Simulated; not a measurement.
# CH3 on Zr(0001), fcc start, 2x2 cell: work function, bands and core levels

Wanted: core-level shifts and unfolded surface bands for CH3 on Zr(0001), fcc start, 2x2 cell.

Program: an electronic-structure code. Level of theory: DFT, PBE, plane-wave PAW, default files, scalar-relativistic. Results are calculated unless marked as measured.

### Step 1. Starting point

The cell holds 4 atoms: 4 Zr. Cell: a = 3.230 Å, b = 3.230 Å, c = 22.755 Å, α = 90.0°, β = 90.0°, γ = 60.0°. It derives from Zr. Vacuum lies along c.

### Step 2. The clean face

The clean face is the reference for what the added atoms change.

input.yaml

```yaml
crystal:
  lattice:
    - [3.23, 0.0, 0.0]
    - [1.615, 2.7972620542, 0.0]
    - [0.0, 0.0, 22.755]
  atoms:
    - { symbol: Zr, position: [0.0, 0.0, 0.670402109] }
    - { symbol: Zr, position: [0.666666667, 0.666666667, 0.556800703] }
    - { symbol: Zr, position: [0.0, 0.0, 0.443199297] }
    - { symbol: Zr, position: [0.666666667, 0.666666667, 0.329597891] }
kpoints:
  mp_grid: { grid: [18, 18, 1] }
scf:
  occupations: { method: fermi_dirac, width: 0.05 }
  n_extra_bands: 12
hamiltonian:
  xc: pbe
  pseudopotentials: { kind: paw }
output:
  forces: true
  write_potential: true
  volumetric_format: []
  dos:
    projected: true
    de: 0.05
    e_range: [-30, 12]
    method: { smearing: { sigma: 0.1, scheme: gaussian } }
efield:
  axis: 3
  dipole_correction: true
relax:
  f_tol: 0.03
  max_steps: 50
  constraints: [{ sites: [2, 3] }]
```

The run is started by

```bash
$ dft run input.yaml --threads 8 --pin off --max-ram 20480MiB --backend cpu --events-out ev --progress --plain --runs-dir out
```

Numbers of over 12 decimals in the logs are rounded to 6 here.

The log of the run:

```text
scf.n_extra_bands = 12 over 24 filled bands (N_el = 48.0): the run solves 36 bands
Engine: dft, aarch64-unknown-linux-gnu
Pseudopotentials: kind: paw
Pseudopotential: Zr, paw, valence charge 12, recommended cutoff 420 eV (normal), Zr.paw
Functional definition: PBE
  parameter kappa = 0.804
  parameter beta = 0.066725
  exchange = pbe_x(kappa = kappa, mu = beta*pi^2/3)
  correlation = pbe_c(beta = beta)
Crystal: 4 atoms, lattice volume = 205.595 Å³
Basis set: ecut = 420 eV, 4109 PW (Γ), exchange–correlation on 48×48×320 points (8 copies of the dense FFT grid, shifted against one another)
Bands: 36, of which v1, the nominal top of the filled ones, is band 24 counted from 1 (23 counted from 0)
Symmetry: 6 space group operations
k-points: 37 of 324 (time reversal used)
Non-local potential: Zr, projectors of the file, l = 0: 3, l = 1: 2, l = 2: 2, l = 3: 2
PAW form: soft (Blöchl's): semilocal exchange-correlation on the pseudo side does not see the compensation charge
PAW one-centre angular grid: Zr, 590 points (default); XC on 64 Gauss nodes
Initial density: superposition of atomic densities (neutral atoms: chi_scale 0, normalization atom), corrected by the library's trained network
Initial wavefunctions: pseudopotential atomic-orbital guess
Functional: x = pbe(κ = 0.804, μ = 0.219515), c = pbe(β = 0.066725)
SCF iter   1: F=—  HF=-16733.460048 eV  |F-HF|=—  |Δ(HF+E_count)|=         —  Δρ=5.03e-3  dr2=5.61e-1  ethr=1.77e-3  p=0.000 e·Å  D=6.24e-14 V/Å  ΔV_dip=-0.00 eV  dr2_dipole=1.52e-5  V_vac-E_F(+/−)=4.14/4.14 eV  ⟨swp⟩=5.5  Hψ=5623  notcnv=0  defer=12
efield: sawtooth ramp at fractional position 0.9500 (placed from the atoms, in the widest stretch of the axis that holds none; the zero of the levels goes with the place), width 0.1000; the density the first Hamiltonian is built on has a dipole p = 0.000 e·Å; the dipole correction subtracts the counter field D = 6.24e-14 V/Å, which shifts the + side's vacuum level by -0.00 eV against the − side's; the planar-averaged density in the ramp window peaks in size at 7.5e-5 e/Å³
preconditioner: auto → LDOS  [metal: Δε(μ)=0.020 eV  Ē_g=3.546 eV  σ=0.050 eV  W_gap=0.10  n_scr=14 (ndim 8)  ℏωp=10.4 eV  f_vac=0.462  D(μ)=7.38/eV (n_scr^D=72)  β→1.0]
SCF iter   2: F=—  HF=-16733.448030 eV  |F-HF|=—  |Δ(HF+E_count)|=   1.20e-2  Δρ=1.31e-3  dr2=9.06e-3  ethr=1.17e-3  p=0.000 e·Å  D=1.84e-5 V/Å  ΔV_dip=-0.00 eV  dr2_dipole=1.40e-5  V_vac-E_F(+/−)=4.16/4.16 eV  ⟨swp⟩=1.4  Hψ=1648  notcnv=0  defer=34
SCF iter   3: F=—  HF=-16733.448413 eV  |F-HF|=—  |Δ(HF+E_count)|=   3.83e-4  Δρ=4.71e-4  dr2=3.19e-3  ethr=1.89e-5  p=0.000 e·Å  D=2.74e-6 V/Å  ΔV_dip=-0.00 eV  dr2_dipole=2.43e-7  V_vac-E_F(+/−)=4.17/4.17 eV  ⟨swp⟩=2.4  Hψ=1897  notcnv=0  defer=76
SCF iter   4: F=—  HF=-16733.448494 eV  |F-HF|=—  |Δ(HF+E_count)|=   8.05e-5  Δρ=1.88e-4  dr2=2.17e-4  ethr=6.64e-6  p=-0.000 e·Å  D=-2.79e-6 V/Å  ΔV_dip=0.00 eV  dr2_dipole=1.57e-8  V_vac-E_F(+/−)=4.17/4.17 eV  ⟨swp⟩=1.0  Hψ=1254  notcnv=0  defer=76
iter 5 did not close the SCF: its close was put off for the readings that it lacked (scf_convergence_deferred on its scf_iter line)
SCF iter   5: F=-16733.448502 eV  HF=-16733.448500 eV  |F-HF|=1.80e-6  |Δ(HF+E_count)|=   6.88e-6  Δρ=6.21e-5  dr2=1.18e-5  ethr=4.51e-7  p=-0.000 e·Å  D=-1.94e-6 V/Å  ΔV_dip=0.00 eV  dr2_dipole=9.77e-9  V_vac-E_F(+/−)=4.17/4.17 eV  ⟨swp⟩=2.1  Hψ=1652  notcnv=0  defer=76
SCF iter   6: F=-16733.448506 eV  HF=-16733.448506 eV  |F-HF|=3.81e-7  |Δ(HF+E_count)|=   5.38e-6  Δρ=2.08e-5  dr2=1.88e-6  ethr=2.45e-8  p=-0.000 e·Å  D=-9.55e-7 V/Å  ΔV_dip=0.00 eV  dr2_dipole=1.60e-9  V_vac-E_F(+/−)=4.17/4.17 eV  ⟨swp⟩=12.5  Hψ=10880  notcnv=0
WARN: efield: at this solve's end the planar-averaged density reaches 1.23e-5 e/Å³ inside the ramp window [0.9061, 0.0939] (bound 1e-5 e/Å³); the window's nearer edge stands 5.36 Å from this solve's nearest atom along the axis. Its work functions, free energy, forces, stress, dipole, levels and responses can be off, and this figure does not tell by how much. A short vacuum, a low `basis.ecutwfc` or `basis.ecutrho_ratio` and negative occupations (`scf.occupations.method`) can put density there. See the manual's quickstart, § The vacuum guard
SCF 1 converged in 6 iterations: F = -16733.448506 eV  dr2 = 1.88e-6
  greatest PAW one-centre occupation: 0.996 electrons in one spin orbital (limit 2), on the Zr atom at site 3 (counted from 0), in its partial waves of l = 0
relax step   1: F+E_penalty+E_count = -16733.44850620 eV  Δ(F+E_penalty+E_count) = +0.000e0 eV  max|allowed force component| = 6.210e-1 eV/Å  Δτ_max = 0.0000 Å  (6 SCF iters, dr2 threshold 2.25e-5 eV, accepted)
Initial density: handed on by an earlier stage of this run
Initial wavefunctions: those handed on with the density
SCF iter   1: F=—  HF=-16733.588638 eV  |F-HF|=—  |Δ(HF+E_count)|=         —  Δρ=8.11e-3  dr2=1.67e0  ethr=3.10e-3  p=-0.000 e·Å  D=-1.32e-6 V/Å  ΔV_dip=0.00 eV  dr2_dipole=1.89e-1  V_vac-E_F(+/−)=4.16/4.16 eV  ⟨swp⟩=3.8  Hψ=3386  notcnv=0  defer=66
efield: sawtooth ramp at fractional position 0.9500 (handed on by an earlier solve), width 0.1000; the density the first Hamiltonian is built on has a dipole p = -0.000 e·Å; the dipole correction subtracts the counter field D = -1.32e-6 V/Å, which shifts the + side's vacuum level by +0.00 eV against the − side's; the planar-averaged density in the ramp window peaks in size at 1.3e-5 e/Å³
preconditioner: auto → LDOS  [metal: Δε(μ)=0.012 eV  Ē_g=3.621 eV  σ=0.050 eV  W_gap=0.06  n_scr=14 (ndim 8)  ℏωp=10.4 eV  f_vac=0.468  D(μ)=6.92/eV (n_scr^D=58)  β→1.0]
SCF iter   2: F=—  HF=-16733.496096 eV  |F-HF|=—  |Δ(HF+E_count)|=   9.25e-2  Δρ=4.90e-3  dr2=2.39e-1  ethr=3.10e-3  p=0.011 e·Å  D=1.01e-2 V/Å  ΔV_dip=-0.23 eV  dr2_dipole=4.12e-2  V_vac-E_F(+/−)=3.95/4.18 eV  ⟨swp⟩=2.1  Hψ=2208  notcnv=0  defer=74
SCF iter   3: F=—  HF=-16733.477907 eV  |F-HF|=—  |Δ(HF+E_count)|=   1.82e-2  Δρ=1.97e-3  dr2=5.40e-2  ethr=4.98e-4  p=0.005 e·Å  D=4.81e-3 V/Å  ΔV_dip=-0.11 eV  dr2_dipole=9.21e-3  V_vac-E_F(+/−)=4.08/4.19 eV  ⟨swp⟩=2.6  Hψ=2081  notcnv=0  defer=74
SCF iter   4: F=—  HF=-16733.472886 eV  |F-HF|=—  |Δ(HF+E_count)|=   5.02e-3  Δρ=4.36e-4  dr2=5.42e-3  ethr=1.13e-4  p=0.005 e·Å  D=4.41e-3 V/Å  ΔV_dip=-0.10 eV  dr2_dipole=2.12e-3  V_vac-E_F(+/−)=4.09/4.19 eV  ⟨swp⟩=2.3  Hψ=1855  notcnv=0  defer=74
[...]
SCF iter   3: F=—  HF=-16733.493828 eV  |F-HF|=—  |Δ(HF+E_count)|=   3.51e-3  Δρ=7.23e-4  dr2=4.08e-3  ethr=1.16e-4  p=0.001 e·Å  D=1.27e-3 V/Å  ΔV_dip=-0.03 eV  dr2_dipole=1.04e-4  V_vac-E_F(+/−)=4.16/4.19 eV  ⟨swp⟩=2.0  Hψ=1980  notcnv=0  defer=73
SCF iter   4: F=—  HF=-16733.493109 eV  |F-HF|=—  |Δ(HF+E_count)|=   7.20e-4  Δρ=2.02e-4  dr2=1.56e-4  ethr=8.51e-6  p=0.001 e·Å  D=8.64e-4 V/Å  ΔV_dip=-0.02 eV  dr2_dipole=3.19e-5  V_vac-E_F(+/−)=4.17/4.19 eV  ⟨swp⟩=2.1  Hψ=1970  notcnv=0  defer=75
SCF iter   5: F=-16733.493143 eV  HF=-16733.493151 eV  |F-HF|=8.34e-6  |Δ(HF+E_count)|=   4.28e-5  Δρ=6.62e-5  dr2=1.64e-5  ethr=3.68e-8  p=0.001 e·Å  D=6.28e-4 V/Å  ΔV_dip=-0.01 eV  dr2_dipole=1.21e-6  V_vac-E_F(+/−)=4.17/4.18 eV  ⟨swp⟩=14.5  Hψ=11632  notcnv=0
WARN: efield: at this solve's end the planar-averaged density reaches 1.04e-5 e/Å³ inside the ramp window [0.9048, 0.0927] (bound 1e-5 e/Å³); the window's nearer edge stands 5.39 Å from this solve's nearest atom along the axis. Its work functions, free energy, forces, stress, dipole, levels and responses can be off, and this figure does not tell by how much. A short vacuum, a low `basis.ecutwfc` or `basis.ecutrho_ratio` and negative occupations (`scf.occupations.method`) can put density there. See the manual's quickstart, § The vacuum guard
SCF 3 converged in 5 iterations: F = -16733.493143 eV  dr2 = 1.64e-5
relax step   3: F+E_penalty+E_count = -16733.49314299 eV  Δ(F+E_penalty+E_count) = -2.055e-2 eV  max|allowed force component| = 6.888e-2 eV/Å  Δτ_max = 0.0614 Å  (5 SCF iters, dr2 threshold 1.77e-5 eV, accepted)
SCF iter   1: F=—  HF=-16733.494418 eV  |F-HF|=—  |Δ(HF+E_count)|=         —  Δρ=6.57e-4  dr2=1.44e-2  ethr=2.00e-4  p=0.001 e·Å  D=6.28e-4 V/Å  ΔV_dip=-0.01 eV  dr2_dipole=3.05e-3  V_vac-E_F(+/−)=4.17/4.18 eV  ⟨swp⟩=2.2  Hψ=2245  notcnv=0  defer=72
efield: sawtooth ramp at fractional position 0.9488 (handed on by an earlier solve), width 0.1000; the density the first Hamiltonian is built on has a dipole p = 0.001 e·Å; the dipole correction subtracts the counter field D = 6.28e-4 V/Å, which shifts the + side's vacuum level by -0.01 eV against the − side's; the planar-averaged density in the ramp window peaks in size at 1.0e-5 e/Å³
preconditioner: auto → LDOS  [metal: Δε(μ)=0.013 eV  Ē_g=3.573 eV  σ=0.050 eV  W_gap=0.07  n_scr=14 (ndim 8)  ℏωp=10.4 eV  f_vac=0.465  D(μ)=7.40/eV (n_scr^D=72)  β→1.0]
SCF iter   2: F=—  HF=-16733.493860 eV  |F-HF|=—  |Δ(HF+E_count)|=   5.57e-4  Δρ=3.31e-4  dr2=9.55e-4  ethr=3.00e-5  p=0.001 e·Å  D=1.10e-3 V/Å  ΔV_dip=-0.02 eV  dr2_dipole=1.00e-6  V_vac-E_F(+/−)=4.16/4.18 eV  ⟨swp⟩=1.0  Hψ=1628  notcnv=0  defer=72
SCF iter   3: F=—  HF=-16733.493821 eV  |F-HF|=—  |Δ(HF+E_count)|=   3.93e-5  Δρ=1.34e-4  dr2=1.77e-4  ethr=1.99e-6  p=0.001 e·Å  D=8.84e-4 V/Å  ΔV_dip=-0.02 eV  dr2_dipole=2.48e-6  V_vac-E_F(+/−)=4.16/4.18 eV  ⟨swp⟩=2.1  Hψ=1839  notcnv=0  defer=72
SCF iter   4: F=—  HF=-16733.493797 eV  |F-HF|=—  |Δ(HF+E_count)|=   2.43e-5  Δρ=2.85e-5  dr2=8.63e-6  ethr=3.69e-7  p=0.001 e·Å  D=9.43e-4 V/Å  ΔV_dip=-0.02 eV  dr2_dipole=9.18e-7  V_vac-E_F(+/−)=4.16/4.18 eV  ⟨swp⟩=2.2  Hψ=1732  notcnv=0  defer=72
SCF iter   5: F=—  HF=-16733.493673 eV  |F-HF|=—  |Δ(HF+E_count)|=   1.24e-4  Δρ=8.75e-6  dr2=3.06e-7  ethr=1.80e-8  p=0.001 e·Å  D=9.68e-4 V/Å  ΔV_dip=-0.02 eV  dr2_dipole=4.28e-10  V_vac-E_F(+/−)=4.16/4.18 eV  ⟨swp⟩=1.7  Hψ=1507  notcnv=0  defer=72
SCF iter   6: F=-16733.493673 eV  HF=-16733.493673 eV  |F-HF|=4.25e-9  |Δ(HF+E_count)|=   9.12e-8  Δρ=2.43e-6  dr2=2.10e-8  ethr=2.08e-10  p=0.001 e·Å  D=9.75e-4 V/Å  ΔV_dip=-0.02 eV  dr2_dipole=1.40e-9  V_vac-E_F(+/−)=4.16/4.18 eV  ⟨swp⟩=12.7  Hψ=9098  notcnv=0
WARN: efield: at this solve's end the planar-averaged density reaches 1.02e-5 e/Å³ inside the ramp window [0.9048, 0.0927] (bound 1e-5 e/Å³); the window's nearer edge stands 5.39 Å from this solve's nearest atom along the axis. Its work functions, free energy, forces, stress, dipole, levels and responses can be off, and this figure does not tell by how much. A short vacuum, a low `basis.ecutwfc` or `basis.ecutrho_ratio` and negative occupations (`scf.occupations.method`) can put density there. See the manual's quickstart, § The vacuum guard
SCF 4 converged in 6 iterations: F = -16733.493673 eV  dr2 = 2.10e-8
relax step   4: F+E_penalty+E_count = -16733.49367286 eV  Δ(F+E_penalty+E_count) = -5.299e-4 eV  max|allowed force component| = 2.473e-2 eV/Å  Δτ_max = 0.0110 Å  (6 SCF iters, accepted)
NSCF: frozen V_eff on 37 k-points
the band table was solved once a step of the walk had ended and its energy, with any forces and stress, was formed, with the checks that follow a solve (6172 applications of the Hamiltonian). They found nothing against the state; the energy, forces and stress were not computed again (output.eigenvalues in the input reference)
WARN: The output density's exchange-correlation potential varies sharply where the density is thin. Do not read a vacuum level from v_tot or v_xc, or from such a field of the output density. On a cell that repeats whose density bears no net charge and no dipole along the vacuum's axis use v_es (v_loc + v_h of the components); under efield.dipole_correction with no amplitude use v_es + v_field, which holds any externa [...]
SCF converged after 6 iterations
Free energy (F): -16733.493673 eV
Harris-Foulkes:  -16733.493673 eV  (|F-HF|=4.25e-9)
Internal energy: -16733.434026 eV  (E = F + TS)
E sigma→0 (E₀):  -16733.463850 eV
Entropy (-TS):   -0.059646 eV (-14.912 meV/atom)
Fermi energy:    4.185520 eV
Dipole field:    D = 0.001024 V/Å  (p = 0.001164 e·Å, saw-weighted, corrected)
Work function:   Φ+ = 4.1589 eV   Φ− = 4.1823 eV
Levels:          The Fermi level and band energies are counted from a zero that moves with the ramp; work functions are not
Vacuum region:   at the solve's end the planar-averaged density reaches 1.02e-5 e/Å³ inside the ramp window [0.9048, 0.0927] (bound 1e-5 e/Å³)
--- Per-component energies (eV) ---
  E_band       = -857.750131
  E_kinetic    = 1325.804282
  E_local      = -29614.388515  (includes V_loc(G=0)·N_el)
  E_nonlocal   = 323.541958
  E_hartree    = 14094.151157
  E_xc         = -642.804208
  E_vxc        = -758.561520  (∫ρ·V_xc dr)
  E_paw        = -11816.647275  (= ΣΔE_a)
  E_vpaw       = -322.451349  (= ΣTr[D̂ρ^β])
  E_aug_tail   = 0.000098  (compensation charges beyond the density's cutoff)
  E_efield     = 0.000001  (sawtooth field / dipole correction)
  E_vefield    = -0.001701  (∫n·V_field dr)
  E_ewald      = 9596.908477
  E_smearing   = -0.059646  (= −TS)
  E_closure    = 0.000000  (closes the sum)
  Σ components = -16733.493673   (vs F -16733.493673, Δ=0.00e0)
--- Forces (eV/Å), atoms counted from 1 ---
  atom   1  Zr    -0.00000000     0.00000000     0.00304975
  atom   2  Zr     0.00000000     0.00000000    -0.02472945
  atom   3  Zr     0.00000000     0.00000000    -0.50665539
  atom   4  Zr    -0.00000000    -0.00000000     0.52829765
  max |Σ_I F_I| component: 3.74e-5 eV/Å
--- Band table (eV; the first three rows and the last of 37) ---
  k-point 0: bands = [... 20 lower, 3.9329, 4.2358, 4.7262, 4.8150, 4.9547, 4.9547, 5.0520, 5.0520, ... 8 higher]
  k-point 1: bands = [... 20 lower, 3.8918, 4.2370, 4.6202, 4.6880, 4.9041, 5.0092, 5.0217, 5.1219, ... 8 higher]
  k-point 2: bands = [... 20 lower, 3.7568, 4.1526, 4.3788, 4.4838, 4.6935, 4.8426, 5.1105, 5.2078, ... 8 higher]
  k-point 36: bands = [... 20 lower, 3.1487, 3.3630, 3.4368, 4.2308, 4.2468, 4.2951, 4.3473, 4.4526, ... 8 higher]
--- Relaxed structure (4 steps of the walk, 4 accepted, 0 SCFs on fresh bases) ---
  F+E_penalty+E_count = -16733.49367286 eV   max|allowed force component| = 2.473e-2 eV/Å
  atoms:
    - { symbol: Zr, position: [7.25988054477476e-19, 0, 0.667617] }
    - { symbol: Zr, position: [0.666667, 0.666667, 0.560772] }
    - { symbol: Zr, position: [0.0, 0.0, 0.443199] }
    - { symbol: Zr, position: [0.666667, 0.666667, 0.329598] }
```

Elapsed: 11 s, on 8 threads of Arm Neoverse V1, shared host; peak memory 0.83 GiB; 81 s of CPU time.

Step by step:

```csv
step,energy less that of the first step (eV),largest force component (eV/Å)
1,0.0000,0.6210
2,-0.0241,0.5316
3,-0.0446,0.0689
4,-0.0452,0.0247
```

Forces are held to the 6 operations that the run works with; a distortion that breaks them can't arise in this run.

The atoms that moved most (Å):

```csv
atom,dx,dy,dz,length
Zr2,0.000,0.000,0.090,0.090
Zr1,0.000,0.000,-0.063,0.063
```

Final coordinates:

```xyz
4
Lattice="3.2300 0.0000 0.0000 1.6150 2.7973 0.0000 0.0000 0.0000 22.7550" Properties=species:S:1:pos:R:3
Zr    0.0000    0.0000   15.1916
Zr    3.2300    1.8648   12.7604
Zr    0.0000    0.0000   10.0850
Zr    3.2300    1.8648    7.5000
```

This step gave:

```
free energy                                    : -16733.4937 eV
energy at zero smearing                        : -16733.4638 eV
smearing term TS                               : 0.05965 eV
Fermi energy                                   : 4.186 eV
symmetry operations                            : 6
zero of energy                                 : Fermi level
share of occupied states in no projected shell : 0.0069 of the occupied states in the window
DOS at the Fermi level                         : 7.377 states/eV/cell
work function, upper face                      : 4.159 eV
work function, lower face                      : 4.181 eV
```

The DOS has structure finer than the step of the table below, so its rows give means over 1 eV, whole bins alone (the curve runs from -29.1 to 2.77 eV). Peaks (eV: height): total -27.2: 26.1, -26.7: 27.0, -0.8: 8.27, 0.9: 9.67; Zr 4d -0.8: 7.21, 0.4: 7.21, 0.9: 8.62, 1.7: 6.59; Zr 5s -3.8: 0.850, -2.7: 1.38, -2.2: 1.24, -0.8: 0.781; Zr 5p* 0.7: 0.618, 1.4: 0.607, 1.8: 0.480, 2.5: 0.297; Zr 4p -27.2: 25.6, -26.7: 26.7.

* holds the states left over by the projection beside any projected weight of its own. DOS against E, zero at the Fermi level; means over each step; values in states/eV/cell:

```csv
E (eV),total,Zr 4d,Zr 5s,Zr 5p*,Zr 4p
-28,0.0370,3.0e-4,2.2e-4,0,0.0365
-27,19.4,0.170,0.121,0,19.1
-26,4.61,0.0192,0.00666,0,4.59
-25,0,0,0,0,0
-24,0,0,0,0,0
-23,0,0,0,0,0
-22,0,0,0,0,0
-21,0,0,0,0,0
-20,0,0,0,0,0
-19,0,0,0,0,0
-18,0,0,0,0,0
-17,0,0,0,0,0
-16,0,0,0,0,0
-15,0,0,0,0,0
-14,0,0,0,0,0
-13,0,0,0,0,0
-12,0,0,0,0,0
-11,0,0,0,0,0
-10,0,0,0,0,0
-9,0,0,0,0,0
-8,0,0,0,0,0
-7,0,0,0,0,0
-6,0,0,1.2e-5,0,0
-5,0.208,0.00203,0.202,0.00349,0
-4,0.614,0.0444,0.552,0.0181,0
-3,2.18,1.05,1.08,0.0525,0
-2,4.66,3.74,0.821,0.0990,0
-1,5.67,5.07,0.410,0.188,0
0,6.27,5.43,0.480,0.367,0
1,7.25,6.28,0.425,0.541,0
2,4.50,4.00,0.199,0.308,0
```

Maxima picked by a test of local sharpness, so broad peaks and shoulders can be missing; peaks within 0.45 eV of a curve's cut are left out. Valence peaks, by row:

```csv
photon energy (eV),binding energy (eV),height (% of the maximum within 13 eV),main shell,its share (%)
21.2,2,70,Zr 4d,99.81
21.2,0.85,100,Zr 4d,99.85
21.2,0.2,74.03,Zr 4d,99.81
150,26.75,256.8,Zr 4p,99.24
150,2,71.55,Zr 4d,95.66
150,0.85,100,Zr 4d,97.72
150,0.2,74.88,Zr 4d,97.4
1487,26.75,879.2,Zr 4p,99.76
1487,2,72.85,Zr 4d,91.27
1487,0.85,100,Zr 4d,95.34
1487,0.2,74.38,Zr 4d,94.5
5415,26.75,2589,Zr 4p,99.86
5415,2.15,88.97,Zr 4d,57.78
5415,0.8,100,Zr 4d,76.89
5415,0.2,76.54,Zr 4d,74.61
```

From the Fermi level. Table of planar mean, electrostatic potential by z:

```csv
z (Å),"planar mean, electrostatic potential (eV)"
0.0,4.17
0.5,4.18
1.0,4.18
1.5,4.18
2.0,4.18
2.5,4.18
3.0,4.18
3.5,4.17
4.0,4.15
4.5,4.09
5.0,3.91
5.5,3.39
6.0,1.97
6.5,-1.82
7.0,-11.4
7.5,-18.0
8.0,-11.0
8.5,-1.52
9.0,-0.799
9.5,-8.88
10.0,-17.6
10.5,-12.9
11.0,-2.53
11.5,0.136
12.0,-5.10
12.5,-15.8
13.0,-15.9
13.5,-5.47
14.0,-1.09
14.5,-6.53
15.0,-16.7
15.5,-15.4
16.0,-4.73
16.5,0.926
17.0,2.98
17.5,3.75
18.0,4.02
18.5,4.11
19.0,4.14
19.5,4.15
20.0,4.16
20.5,4.16
21.0,4.16
21.5,4.16
22.0,4.16
22.5,4.17
```

The spectra weight each projected shell by its atomic cross section (Dirac–Hartree–Slater) and angular factor, for linear light with the analyser at 54.7° from the polarisation. Broadening, on top of any smearing of the DOS itself: a Gaussian of 0.35 eV and a Lorentzian of 0.05 eV plus 0.03 times the binding energy (full widths), Fermi edge at 77 K. Each atom is damped by exp[−depth/(λ cos θ)], θ = 0° from the normal, λ from the universal curve. Curves are cut 10 eV under the photon energy, above any shell that the free atom's threshold puts out of reach, or at the lower edge of the window: 11.2 eV at 21.2 eV, 29.1 eV at 150 eV, 29.1 eV at 1486.7 eV and 29.1 eV at 5414.7 eV. Dipole terms alone, which is rough above 3 keV; no background, satellites or final-state effects.

Share of each shell in the spectrum's area (%), by photon energy:

```csv
shell,21.2 eV,150 eV,1486.7 eV,5414.7 eV
Zr 5s,0.2,1.7,1.3,2.4
Zr 4p,0.0,67.2,87.3,94.1
Zr 4d,99.8,31.0,11.4,3.4
```

Cross sections used, in Mb an electron:

```csv
shell,21.2 eV,150 eV,1486.7 eV,5414.7 eV
Zr 5s,0.033,0.0092,2.2e-4,1.8e-5
Zr 4p,-,0.056,0.0024,1.1e-4
Zr 4d,5.5,0.047,5.6e-4,6.9e-6
```

At the Fermi level the DOS is 7.38 states/eV a cell, and on the broadened curves Zr 4d holds 86 % of the total there.

(Continued in part 2 of 4.)

[Logs are printed without paths, hosts, clocks, repeated set-up lines and the standing remarks that a program may print on its own settings, such as how far it seeks lower states.]

[Hosts, paths, dates, database ids (printed as entryN), source tags and the programs' standing remarks are cut or masked in the printed files.]

[Maps of the electrostatic potential energy from the program leave out the sawtooth potential of an applied field or a dipole correction, so their vacuum need not be flat; work functions include it.]
